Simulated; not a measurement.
# 1T-BiTeBr bilayer, AB: dipole of the cell against applied field, fitted and tested on a withheld row

System: 1T-BiTeBr bilayer, AB, 2 Br, 2 Bi and 2 Te in the cell. Cell as run: a = 4.273, b = 4.273, c = 28.277 Å, angles 90.0, 90.0, 120.0°, 6 atoms. From the study “1T-BiTeBr bilayer (AB) in a perpendicular field”.

Method: plane-wave DFT, PBE-D3(BJ), built-in PAW; response to a field along the normal, atoms held. The program's warnings: xc potential rough in thin density. Semilocal functionals give gaps that are too small, and excitons are not included. The field series itself is without spin-orbit coupling.

The table, with one value held back:

```tsv
applied field (V/Å)	dipole of the cell (e·Å)
-0.3	-0.1647
-0.1	?
0	0.1327
0.1	0.2313
0.5	0.6240
```

Choose a law, fit it, and give the withheld dipole of the cell (applied field = -0.1 V/Å).

**Law.** In a weak field the induced dipole is proportional to the field, so the points should lie on a straight line whose intercept is the permanent dipole. In symbols, p = c0 + c1 F, with dipole of the cell in e·Å.

**Fit.** Least squares on 4 rows: the means are 0.075 for F and 0.205825 for the value; the sums about the means are Sxx = 0.3275 and Sxy = 0.322793. So c1 = Sxy/Sxx = 0.985626 and c0 = 0.205825 − c1 × 0.075 = 0.131903.

```tsv
applied field (V/Å)	computed	fit	computed − fit
-0.3	-0.1647	-0.16378	-0.00092
0	0.1327	0.13190	0.00080
0.1	0.2313	0.23047	0.00083
0.5	0.6240	0.62472	-0.00072
```

The slope, 0.986 e Å²/V, is the response of the cell; times 14.40 eV Å it is a polarisability volume α of 14.2 Å³. Over the cell's area of 15.81 Å², 4πα/A = 11.3 Å, which in a slab model is d (1 − 1/ε).

**Prediction.** At applied field = -0.1 V/Å the law predicts 0.03334 e·Å. The computed value is 0.0338 e·Å, 0.00046 above the prediction. The row lies between fitted rows, so this is an interpolation. The miss is smaller than the rms residual of the fit, 0.00082.

Wall times in the study that this comes from, which may hold more runs than are used here (PBE-D3(BJ), BiTeBr, 6 atoms, k-mesh 12×12×1, cutoff 420 eV), all on 4 threads of Arm Neoverse V1, shared host:

| run | runs | wall time |
| --- | --- | --- |
| SCF, bands and DOS | 2 | 35 to 36 s each |
| SCF and bands | 3 | 27 to 28 s each |

[Logs are printed without paths, hosts, clocks, repeated set-up lines and the standing remarks that a program may print on its own settings, such as how far it seeks lower states.]

[Hosts, paths, dates, database ids (printed as entryN), source tags and the programs' standing remarks are cut or masked in the printed files.]

[Maps of the electrostatic potential energy from the program leave out the sawtooth potential of an applied field or a dipole correction, so their vacuum need not be flat; planar profiles and work functions include it.]
